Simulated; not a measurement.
# Phonon-limited resistivity of BaSiNi in the AlB2 type

Wanted: the electron–phonon coupling λ, α²F(ω) and the phonon-limited resistivity of BaSiNi in the AlB2 type, on meshes from cheap to dear.

Method: DFT PBE, scalar-relativistic, plane waves, PAW; PAW set soft_1.

Report form: the programs' logs are mostly left out.

The structure was built from a prototype and need not be the compound's stable phase.

## 1. Set-up

Symmetry: P-6m2, No. 187, hexagonal system. The conventional cell has a = 4.696 Å, b = 4.696 Å, c = 4.931 Å, α = 90.00°, β = 90.00°, γ = 120.00°. Ba has 6 Ni at 3.66 Å and 6 Si at 3.66 Å nearest. Nearest to Si lie 3 Ni at 2.71 Å and 6 Ba at 3.66 Å. Nearest to Ni lie 3 Si at 2.71 Å and 6 Ba at 3.66 Å. Farther neighbours are not listed.

## 2. Rough relaxation

Large forces or a large pressure at the start call for a first relaxation with loose thresholds.

Input file input.yaml:

```yaml
crystal:
  lattice:
    - [4.69581, 0.0, 0.0]
    - [-2.3479, 4.06669, 0.0]
    - [0.0, 0.0, 4.9306]
  atoms:
    - { symbol: Ba, position: [0.0, 0.0, 0.0] }
    - { symbol: Si, position: [0.33333333, 0.66666667, 0.5] }
    - { symbol: Ni, position: [0.66666667, 0.33333333, 0.5] }
kpoints:
  mp_grid: { grid: [6, 6, 4] }
hamiltonian:
  xc: pbe
  pseudopotentials: { kind: paw, paw: { folder: soft_1 } }
scf:
  occupations: { method: gaussian, width: 0.1 }
output:
  forces: true
  stress: true
  eigenvalues: true
relax:
  adjacent_minimum: "off"
  f_tol: 0.05
  max_steps: 80
  cell: { stress_tol: 0.5 }
```

Started as:

```
> dft run input.yaml --threads 4 --pin off --max-ram 12288MiB --backend cpu --events-out ev --progress --plain --runs-dir out
```

Elapsed: 12 s, on 4 threads of Arm Neoverse V1, shared host; peak memory 0.45 GiB.

This run has no spin polarisation, although Ni can carry a moment.

Relaxation path:

```tsv
step	energy less that of the first step (eV)	largest force component (eV/Å)	pressure (GPa)	volume (Å³)
1	0.0000	0.0000	-8.79	94.16
2	-0.5979	0.0000	-6.65	83.56
3	-0.9754	0.0000	-2.95	75.19
4	-1.1077	0.0000	1.70	69.57
5	-1.1168	0.0000	-0.38	72.07
6	-1.1178	0.0000	-0.03	71.58
7*	-1.1151	0.0000	-0.04	71.58
```

Relaxation steps marked * repeat the geometry before them on a plane-wave basis chosen anew for their cell, so energy and pressure can jump there.

Forces are held to the 12 operations that the run works with; a distortion that breaks them can't arise in this run.

```tsv
cell as run	before	after	change
a (Å)	4.696	4.036	-14.0 %
b (Å)	4.696	4.036	-14.0 %
c (Å)	4.931	5.074	+2.9 %
volume (Å³/atom)	31.39	23.86	-24.0 %
```

Final coordinates:

```cif
data_structure
_symmetry_space_group_name_H-M 'P 1'
_symmetry_Int_Tables_number 1
_cell_length_a 4.0362
_cell_length_b 4.0362
_cell_length_c 5.0735
_cell_angle_alpha 90.000
_cell_angle_beta 90.000
_cell_angle_gamma 120.000
_cell_volume 71.58
loop_
_atom_site_label
_atom_site_type_symbol
_atom_site_fract_x
_atom_site_fract_y
_atom_site_fract_z
_atom_site_occupancy
Ba1 Ba 0.00000 0.00000 0.00000 1
Si2 Si 0.33333 0.66667 0.50000 1
Ni3 Ni 0.66667 0.33333 0.50000 1
```

This step gave:

* pressure: -0.03651 GPa
* volume per atom: 23.86 Å³/atom
* metallic on mesh: yes
* gap on the k-mesh: 0 eV

The largest force is now zero by symmetry and the largest stress component 0.062 GPa.

## 3. Relaxing cell and atoms

The structure is brought to rest under this functional.

input.yaml, the sections that differ from step 2:

```yaml
crystal:
  lattice:
    - [4.0361862048, -2.4812e-06, 0.0]
    - [-2.0180909536, 3.4954410283, 0.0]
    - [0.0, 0.0, 5.0735407842]
  atoms:
    - { symbol: Ba, position: [0.0, 0.0, 0.0] }
    - { symbol: Si, position: [0.3333333333, 0.6666666667, 0.5] }
    - { symbol: Ni, position: [0.6666666667, 0.3333333333, 0.5] }
kpoints:
  mp_grid: { grid: [9, 9, 6] }
relax:
  adjacent_minimum: "off"
  f_tol: 0.005
  max_steps: 80
  cell: { stress_tol: 0.05 }
# hamiltonian, scf, output: as in step 2
```

It took 9.9 s on 4 threads; peak memory 0.47 GiB; 37 s of CPU time.

The steps of the relaxation:

```tsv
step	energy less that of the first step (eV)	largest force component (eV/Å)	pressure (GPa)	volume (Å³)
1	0.0000	0.0000	0.07	71.58
2	-0.0004	0.0000	0.12	71.50
3	-0.0005	0.0000	-0.03	71.66
4	-0.0005	0.0000	-0.03	71.66
```

The log counts 1 steps on a newly chosen plane-wave basis, not all of them marked here; energy and pressure can jump at such steps.

```tsv
conventional cell, symmetrised	before	after	change
a (Å)	4.036	4.047	+0.3 %
b (Å)	4.036	4.047	+0.3 %
c (Å)	5.074	5.052	-0.4 %
volume (Å³/atom)	23.86	23.89	+0.1 %
```

The relaxed structure:

```
Ba Si Ni
1.0
     4.04691    0.00000    0.00000
    -2.02345    3.50473    0.00000
     0.00000    0.00000    5.05240
Ba Si Ni
1 1 1
Direct
  0.00000 0.00000 0.00000
  0.33333 0.66667 0.50000
  0.66667 0.33333 0.50000
```

This step gave:

```
pressure        : -0.03046 GPa
volume per atom : 23.89 Å³/atom
```

The largest force is now zero by symmetry and the largest stress component 0.035 GPa.

## 4. Tight relaxation

No force is left; the cell is relaxed once more with another smearing and tight thresholds.

input.yaml, the sections that differ from step 3:

```yaml
crystal:
  lattice:
    - [4.0469086289, -2.4878e-06, 0.0]
    - [-2.0234521599, 3.5047269233, 0.0]
    - [0.0, 0.0, 5.0524009677]
  atoms:
    - { symbol: Ba, position: [0.0, 0.0, 0.0] }
    - { symbol: Si, position: [0.3333333333, 0.6666666667, 0.5] }
    - { symbol: Ni, position: [0.6666666667, 0.3333333333, 0.5] }
scf:
  occupations: { method: methfessel_paxton, width: 0.2 }
relax:
  adjacent_minimum: "off"
  f_tol: 0.001
  max_steps: 60
  cell: { stress_tol: 0.01 }
# kpoints, hamiltonian, output: as in step 3
```

The job ended after 12 s (4 threads; peak memory 0.47 GiB; 44 s of CPU time).

The steps of the relaxation:

```tsv
step	energy less that of the first step (eV)	largest force component (eV/Å)	pressure (GPa)	volume (Å³)
1	0.0000	0.0000	-0.06	71.66
2	0.0000	0.0000	-0.04	71.65
3	-0.0001	0.0000	0.01	71.59
4	-0.0001	0.0000	0.00	71.61
5	-0.0001	0.0000	0.00	71.61
```

The log counts 1 steps on a newly chosen plane-wave basis, not all of them marked here; energy and pressure can jump at such steps.

```tsv
conventional cell, symmetrised	before	after	change
a (Å)	4.047	4.043	-0.1 %
b (Å)	4.047	4.043	-0.1 %
c (Å)	5.052	5.058	+0.1 %
volume (Å³/atom)	23.89	23.87	-0.1 %
```

The relaxed structure:

```
Ba Si Ni
1.0
     4.04321    0.00000    0.00000
    -2.02160    3.50152    0.00000
     0.00000    0.00000    5.05782
Ba Si Ni
1 1 1
Cartesian
  0.0000 0.0000 0.0000
  0.0000 2.3343 2.5289
  2.0216 1.1672 2.5289
```

Numbers from this step:

| Quantity | Value |
| --- | --- |
| pressure | -0.001352 GPa |
| volume per atom | 23.87 Å³/atom |

The largest force is now zero by symmetry and the largest stress component 0.0026 GPa, small enough for phonons.

## 5. Phonons by linear response: q 2×2×2, k 4×4×4

Couplings are defined for a stable lattice alone, so phonons come first.

Input file input.yaml:

```yaml
crystal:
  lattice:
    - [4.0432094238, -2.4856e-06, 0.0]
    - [-2.0216025594, 3.5015233166, 0.0]
    - [0.0, 0.0, 5.0578180365]
  atoms:
    - { symbol: Ba, position: [0.0, 0.0, 0.0] }
    - { symbol: Si, position: [0.3333333333, 0.6666666667, 0.5] }
    - { symbol: Ni, position: [0.6666666667, 0.3333333333, 0.5] }
kpoints:
  mp_grid: { grid: [4, 4, 4] }
hamiltonian:
  xc: pbe
  pseudopotentials: { kind: paw, paw: { folder: soft_1 } }
scf:
  occupations: { method: methfessel_paxton, width: 0.2 }
output:
  eigenvalues: true
phonons:
  method: dfpt
  qmesh: [2, 2, 2]
  temperatures: { t_max: 1000, t_step: 50 }
  qpath:
    path:
      - [[0.0, 0.0, 0.0], [0.5, 0.0, 0.0], [0.33333333, 0.33333333, 0.0], [0.0, 0.0, 0.0], [0.0, 0.0, 0.5], [0.5, 0.0, 0.5], [0.33333333, 0.33333333, 0.5], [0.0, 0.0, 0.5]]
      - [[0.5, 0.0, 0.5], [0.5, 0.0, 0.0]]
      - [[0.33333333, 0.33333333, 0.5], [0.33333333, 0.33333333, 0.0]]
    npoints: 10
```

Wall time 45 s (4 threads); peak memory 0.56 GiB; 2.8 min of CPU time.

This step gave:

* zero point energy: 0.08133 eV/cell
* share of imaginary modes in the plain interpolation between solved wavevectors: 0
* highest frequency, solved or plainly interpolated: 296.6 cm⁻¹
* Debye temperature (second moment): 311 K

Solved on the 2×2×2 mesh alone; all other wavevectors are interpolated. The phonon branches at the labelled points (cm⁻¹):

```tsv
point	branch 1	branch 2	branch 3	branch 4	branch 5	branch 6	branch 7	branch 8	branch 9
Γ	0	0	0	90	90	102	207	285	285
halfway	48	58	84	94	97	129	195	282	283
M	63	67	89	104	106	166	186	280	283
halfway	68	73	88	100	110	168	185	272	291
K	69	87	87	92	113	172	184	267	294
halfway	57	63	86	92	101	138	192	278	286
Γ	0	0	0	90	90	102	207	285	285
halfway	33	33	59	84	84	107	213	280	280
A	56	56	70	70	77	114	219	275	275
halfway	64	65	74	90	112	126	207	276	279
L	65	72	85	106	109	155	196	279	282
halfway	60	74	85	108	108	161	195	269	292
H	56	77	85	108	109	168	193	264	297
halfway	63	67	76	94	111	136	204	272	283
A	56	56	70	70	77	114	219	275	275
jump to L	65	72	85	106	109	155	196	279	282
halfway	66	67	93	102	106	160	191	281	281
M	63	67	89	104	106	166	186	280	283
jump to H	56	77	85	108	109	168	193	264	297
halfway	63	84	85	100	111	170	189	265	295
K	69	87	87	92	113	172	184	267	294
```

Lowest modes at the softest wavevector of the mesh. The modes at q = (0.000, 0.000, 0.500) (shares of kinetic energy by element, %):

```tsv
mode	frequency (cm⁻¹)	Ba %	Si %	Ni %
1	56.0	100	0	0
2	56.0	100	0	0
3	69.9	0	26	74
4	69.9	0	26	74
5	77.3	100	0	0
6	114.3	0	2	98
```

Displacements in mode 2 (56.0 cm⁻¹), the largest set to 1, in the home cell:
```
Ba1 0.00 1.00 0.00
Si2 0.00 0.00 0.00
Ni3 0.00 0.00 0.00
```

Displacements in mode 4 (69.9 cm⁻¹), the largest set to 1, in the home cell (x, y, z of the real part, then of the imaginary part):
```
Ba1  0.00  0.00  0.00  0.00  0.00  0.00
Si2  0.02  0.87  0.00 -0.03  0.00  0.00
Ni3  0.02  1.00  0.00 -0.03  0.00  0.00
```

Among the solved wavevectors the lowest mode, translations apart, is 56 cm⁻¹, so these are real on this k mesh.

## 6. Coupling and resistivity: q 2×2×2, k 4×4×4, scattering 8×8×8

A first run on coarse meshes.

input.yaml: that of step 5 with these lines changed.

```diff
@@ -28 +28,6 @@
     npoints: 10
+  electrical_resistivity:
+    mesh: [8, 8, 8]
+    temperatures: [20.0, 50.0, 77.0, 100.0, 150.0, 200.0, 300.0, 400.0, 600.0, 800.0]
+  superconductivity: { mesh: [8, 8, 8], eliashberg_equations: false }
+  electron_occupations: "off"
```

The job ended after 72 s (4 threads; peak memory 0.85 GiB; 4.4 min of CPU time).

Numbers from this step:

```
resistivity at 300 K                 : 62.59 μΩ cm, mean of the axes
coupling constant λ                  : 0.5983
density of states at the Fermi level : 1.519 states/eV a spin and cell
log mean phonon energy ħω_log        : 14.03 meV
transport coupling constant λ_tr     : 0.6575, 0.6575, 0.5913 (xx, yy, zz)
Drude plasma energy                  : 5.14, 5.14, 2.267 eV (xx, yy, zz)
resistivity times mean free path     : 9.652, 9.652, 24.46 × 10⁻¹⁶ Ω m² (xx, yy, zz)
second-moment phonon energy ħω₂      : 18.14 meV
```

The Eliashberg function α²F has structure finer than the step of the table below, so its rows give means over 1 meV, whole bins alone (the curve runs from 0.143 to 36.5 meV). Peaks (meV: height): α²F 7.9: 0.383, 11.0: 0.424, 13.3: 0.651, 20.5: 0.197, 24.2: 0.719, 34.2: 0.511, 35.1: 0.541; α²F tr 7.9: 0.387, 11.0: 0.402, 13.3: 0.823, 19.6: 0.175, 24.2: 0.744, 34.2: 0.557, 35.1: 0.486.

Eliashberg function α²F against phonon energy; means over each step:

```tsv
phonon energy (meV)	α²F	α²F tr
1	3.6e-5	1.1e-5
2	3.6e-4	2.0e-4
3	0.00218	0.00134
4	0.00693	0.00515
5	0.0151	0.0134
6	0.0316	0.0315
7	0.107	0.110
8	0.258	0.265
9	0.132	0.130
10	0.128	0.120
11	0.286	0.277
12	0.279	0.295
13	0.490	0.610
14	0.209	0.261
15	0.0368	0.0327
16	0.0378	0.0343
17	0.0465	0.0425
18	0.0664	0.0619
19	0.125	0.128
20	0.171	0.172
21	0.0759	0.0608
22	4.3e-5	2.7e-5
23	0.250	0.272
24	0.610	0.657
25	0.260	0.259
26	0.100	0.0949
27	0.0173	0.0136
28	0	0
29	0	0
30	0	0
31	0	0
32	1.7e-4	2.2e-4
33	0.0875	0.124
34	0.365	0.428
35	0.418	0.410
```

Resistivity, by row:

```tsv
T (K)	ρ_xx (μΩ cm)	ρ_yy	ρ_zz	ρ by Ziman's lowest order, mean	ρ by relaxation times, mean	within 2 % of the coarser mesh
20	0.08922	0.08922	0.4973	0.3634	0.23	no
50	1.823	1.823	9.045	4.896	4.242	no
77	4.422	4.422	21.52	10.92	10.12	no
100	6.865	6.865	33.18	16.45	15.64	no
150	12.24	12.24	58.82	28.6	27.8	no
200	17.45	17.45	83.88	40.59	39.66	no
300	27.46	27.46	132.9	64.31	62.73	no
400	37.14	37.14	181.7	88.1	85.53	no
600	55.9	55.9	282.5	136.9	131.8	no
800	74.16	74.16	390.7	188.3	180	no
```

Some states were left unconverged by the eigensolver. By its own test the run is not converged in the mesh. λ = 0.598 and 62.6 μΩ cm at 300 K. The run's own test puts 81 % between its two finest meshes on the component of the resistivity at 300 K that moves most, so it is not converged. By the run's own test λ moves by 29 % between its two finest scattering meshes.

## 7. Coupling and resistivity: q 3×3×2, k 6×6×4, scattering 12×12×8

The next rung changes the q mesh, which sets the reach of the force constants and couplings; the k mesh of the density and its response; the scattering mesh, which samples the Fermi surface.

input.yaml: that of step 6 with these lines changed.

```diff
@@ -10,3 +10,3 @@
 kpoints:
-  mp_grid: { grid: [4, 4, 4] }
+  mp_grid: { grid: [6, 6, 4] }
 hamiltonian:
@@ -20,3 +20,3 @@
   method: dfpt
-  qmesh: [2, 2, 2]
+  qmesh: [3, 3, 2]
   temperatures: { t_max: 1000, t_step: 50 }
@@ -29,5 +29,4 @@
   electrical_resistivity:
-    mesh: [8, 8, 8]
+    mesh: [12, 12, 8]
     temperatures: [20.0, 50.0, 77.0, 100.0, 150.0, 200.0, 300.0, 400.0, 600.0, 800.0]
-  superconductivity: { mesh: [8, 8, 8], eliashberg_equations: false }
-  electron_occupations: "off"
+  superconductivity: { mesh: [12, 12, 8] }
```

Run time: 9 min. Hardware: 4 threads; peak memory 4.4 GiB.

This step gave:

```
zero point energy                                 : 0.08182 eV/cell
highest frequency, solved or plainly interpolated : 313.2 cm⁻¹
Debye temperature (second moment)                 : 314 K
resistivity at 300 K                              : 66.8 μΩ cm, mean of the axes
coupling constant λ                               : 0.6854
density of states at the Fermi level              : 1.459 states/eV a spin and cell
log mean phonon energy ħω_log                     : 12.96 meV
transport coupling constant λ_tr                  : 0.7897, 0.7897, 0.6716 (xx, yy, zz)
Drude plasma energy                               : 5.11, 5.11, 2.433 eV (xx, yy, zz)
resistivity times mean free path                  : 9.766, 9.766, 23.15 × 10⁻¹⁶ Ω m² (xx, yy, zz)
second-moment phonon energy ħω₂                   : 17.12 meV
```

The self-energy step met imaginary modes, so this run fell back to plain Fourier phonons and is not comparable with runs that kept it. Some states were left unconverged by the eigensolver. By its own test the run is not converged in the mesh. λ = 0.685 and 66.8 μΩ cm at 300 K, against 0.598 and 62.6 in the run with q 2×2×2, k 4×4×4, scattering 8×8×8 (+14.6 % and +6.7 %). The run's own test puts 225 % between its two finest meshes on the component of the resistivity at 300 K that moves most, more than that change. By the run's own test λ moves by 26 % between its two finest scattering meshes.

[end of part 1 of 2]

[Logs are printed without paths, hosts, clocks, repeated set-up lines and the standing remarks that a program may print on its own settings, such as how far it seeks lower states.]

[Hosts, paths, dates, database ids (printed as entryN), source tags and the programs' standing remarks are cut or masked in the printed files.]
